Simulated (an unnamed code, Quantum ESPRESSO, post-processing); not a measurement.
# Screening and band shifts of 1T-VO2, 1 layer, part 2 of 2

Aim: how 1T-VO2, 1 layer screens a field along its normal, and what the field does to its bands.

Quantum ESPRESSO 7.5; plane-wave DFT, LDA, GBRV ultrasoft pseudopotentials; geometry and cross-check by the unnamed code with PAW datasets.

So far. Step 13 (Band structure: field 0.3 V/Å): Upper empty bands that drop with the field can be states of the vacuum, held by the sawtooth; they depend on the cell's width. Step 14 (Density by pp.x): The density integrates to 25.000 electrons, as the 25 of the input ask.

## 17. Polarisability from the dipole between 0 and 0.1 V/A (continued)

Table of change of the potential energy, second field less first by z:

z (Å), change of the potential energy, second field less first (eV) and a bar from the least value:
```
      0.0     -0.405 #######
      0.5     -0.760 
      1.0     -0.710 #
      1.5     -0.660 ##
      2.0     -0.610 ###
      2.5     -0.560 ####
      3.0     -0.510 #####
      3.5     -0.460 ######
      4.0     -0.410 #######
      4.5     -0.360 ########
      5.0     -0.310 #########
      5.5     -0.260 ##########
      6.0     -0.210 ###########
      6.5     -0.160 ############
      7.0     -0.112 #############
      7.5     -0.067 ##############
      8.0     -0.032 ###############
      8.5     -0.013 ###############
      9.0     -0.005 ###############
      9.5     -0.001 ###############
     10.0      0.002 ###############
     10.5      0.008 ###############
     11.0      0.020 ################
     11.5      0.046 ################
     12.0      0.086 #################
     12.5      0.133 ##################
     13.0      0.182 ###################
     13.5      0.232 ####################
     14.0      0.282 #####################
     14.5      0.332 ######################
     15.0      0.382 #######################
     15.5      0.432 ########################
     16.0      0.482 #########################
     16.5      0.532 ##########################
     17.0      0.582 ###########################
     17.5      0.632 ############################
     18.0      0.682 #############################
     18.5      0.732 ##############################
     19.0      0.159 ##################
```

## 18. Dipole against field

Dipole along the normal, dipole moment against applied field:

```csv
applied field (V/Å),"dipole along the normal, dipole moment (e·Å)"
0.000,0
0.100,0.0123
0.200,0.0245
0.300,0.0368
```

## 19. Cross-check with the unnamed code: field 0.1 V/Å

As a check, the same structure is run in the unnamed code.

Level of this step: plane-wave DFT, PBE, unnamed-code PAW (unnamed code).

Contents of input.yaml:

```yaml
crystal:
  lattice:
    - [2.884499993, 0.0, 0.0]
    - [-1.4422499965, 2.4980502712, 0.0]
    - [0.0, 0.0, 19.2815541772]
  atoms:
    - { symbol: O, position: [0.6666666667, 0.3333333333, 0.448355596] }
    - { symbol: V, position: [0.0, 0.0, 0.5000000026], spin: 1.0 }
    - { symbol: O, position: [0.3333333333, 0.6666666667, 0.5516444014] }
magnetization:
  spin_polarized: true
kpoints:
  mp_grid: { grid: [12, 12, 1] }
hamiltonian:
  xc: pbe
scf:
  occupations: { method: fermi_dirac, width: 0.054 }
  convergence: { dr2_threshold: 1.0e-09 }
efield:
  axis: 3
  dipole_correction: true
  ramp_position: 0.97
  ramp_width: 0.04
  amplitude: 0.1
output:
  write_potential: true
  write_density: true
  volumetric_format: npy
```

On the command line:

```sh
dft run input.yaml --threads 4 --pin off --max-ram 8192MiB --backend cpu --events-out ev --progress --plain --runs-dir out
```

The job ended after 5.1 s (4 threads of Arm Neoverse V1, shared host; peak memory 0.44 GiB; 19 s of CPU time).

Read from the output:

| Quantity | Value |
| --- | --- |
| free energy | -4048.9380 eV |
| energy at zero smearing | -4048.9297 eV |
| smearing term TS | 0.01658 eV |
| Fermi energy | -2.794 eV |
| magnetization | 1.0000 μB |
| absolute magnetization | 1.097 μB |
| site moments | -0.01379, 0.7883, -0.01404 μB |
| dipole along the normal | 0.01224 e·Å |

Site moment by atom:

```csv
atom,site moment (μB)
O1,-0.014
V2,0.788
O3,-0.014
```

At 0.1 V/Å the unnamed code's dipole is 0.0122 e Å against 0.0123 from pw.x, under another functional.

## 20. The same in the unnamed code: field -0.1 V/Å

input.yaml is the input of step 19 with these lines changed:

```diff
@@ -23,3 +23,3 @@
   ramp_width: 0.04
-  amplitude: 0.1
+  amplitude: -0.1
 output:
```

It took 5 s on 4 threads; peak memory 0.45 GiB; 19 s of CPU time.

Read from the output:

```
Fermi energy            : -2.827 eV
site moments            : -0.01404, 0.7883, -0.01379 μB
dipole along the normal : -0.01225 e·Å
```

## 21. Dipole against field, the unnamed code

Dipole along the normal, dipole moment against applied field:

```csv
applied field (V/Å),"dipole along the normal, dipole moment (e·Å)"
-0.1000,-0.0122
0.0000,-2.8e-6
0.1000,0.0122
```

## 22. Ground state, with mixing_mode = local-TF, mixing_beta = 0.5, electron_maxstep = 80 and nosym = True

How much does a setting matter? One run is repeated with a change.

Level of this step: plane-wave DFT, LDA, GBRV ultrasoft pseudopotentials (Quantum ESPRESSO 7.5).

Contents of f1.w0.in:

```
&control
  prefix = 'f1.w0'
  outdir = './out'
  pseudo_dir = './pseudo'
  calculation = 'scf'
  tprnfor = .true.
  tefield = .true.
  dipfield = .true.
/
&system
  ibrav = 0
  nat = 3
  ntyp = 2
  ecutwfc = 40
  ecutrho = 200
  occupations = 'smearing'
  smearing = 'fd'
  degauss = 0.004
  edir = 3
  emaxpos = 0.97
  eopreg = 0.04
  eamp = 0.00194469
  nosym = .true.
  nspin = 2
  starting_magnetization(2) = 0.17
/
&electrons
  conv_thr = 1e-09
  mixing_beta = 0.5
  electron_maxstep = 80
  mixing_mode = 'local-TF'
/
ATOMIC_SPECIES
  O   15.9990  o_lda_v1.2.uspp.F.UPF
  V   50.9415  v_lda_v1.4.uspp.F.UPF
CELL_PARAMETERS angstrom
  2.88449999302507 -0.00000000000000 -0.00000000000000
  -1.44224999651254 2.49805027117575 -0.00000000000000
  -0.00000000000000 -0.00000000000000 19.28155417720000
ATOMIC_POSITIONS crystal
  O   0.666666666667 0.333333333333 0.448355595993
  V   0.000000000000 -0.000000000000 0.500000002581
  O   0.333333333333 0.666666666667 0.551644401427
K_POINTS automatic
  12 12 1 0 0 0
```

On the command line:

```sh
OMP_NUM_THREADS=1 mpirun -n 4 pw.x -nk 4 -in f1.w0.in > f1.w0.out
```

Beside the run it was changed from:

```csv
quantity,this run,unchanged run,difference
dipole along the normal (e·Å),0.01226,0.01226,0
free energy (eV),-2855.117,-2855.117,0
SCF iterations,18,8,
```

The free energy moves by +0 meV an atom.

This run starts from superposed atoms, the unchanged one from a saved density, so their iteration counts don't compare.

The physical values in this table stay within 0.05 %.

## 23. By hand

α = Δp/E = (0.01226 − (0.00000)) e Å / 0.1 V/Å = 0.1226 e Å²/V; times e/(4πε₀) = 14.40 V Å this is 1.766 Å³. With A = 7.206 Å², 4πα/A = 3.079 Å.

## 24. What came out

```
polarisability along the normal, a cell : 1.77 Å³
sheet polarisability 4πα/A              : 3.08 Å
dipole without a field                  : 0 e·Å
```

What this shows: The sheet answers a field with a polarisability of 1.77 Å³ a cell, or 4πα/A = 3.08 Å (LDA, GBRV ultrasoft). In pw.x the dipole follows the field linearly over the range tried. A perfect conductor 3.08 Å thick would screen alike; the outer atoms lie 1.99 Å apart. At 0.1 V/Å the sheet takes 0.308 eV off the potential drop. Quantum ESPRESSO and the unnamed code give 1.766 and 1.763 Å³ for the polarisability (pw.x from 0 and 0.1 V/Å, the unnamed code from ±0.1 V/Å, under PBE), which agree. The ions stay at their zero-field places, so this is the electrons' response alone. Without a field the sheet has no gap.

[Logs are printed without paths, hosts, clocks, repeated set-up lines and the standing remarks that a program may print on its own settings, such as how far it seeks lower states.]

[Hosts, paths, dates, database ids (printed as entryN), source tags and the programs' standing remarks are cut or masked in the printed files.]

[Maps of the electrostatic potential energy from the unnamed code leave out the sawtooth potential of an applied field or a dipole correction, so their vacuum need not be flat; planar profiles and work functions include it.]
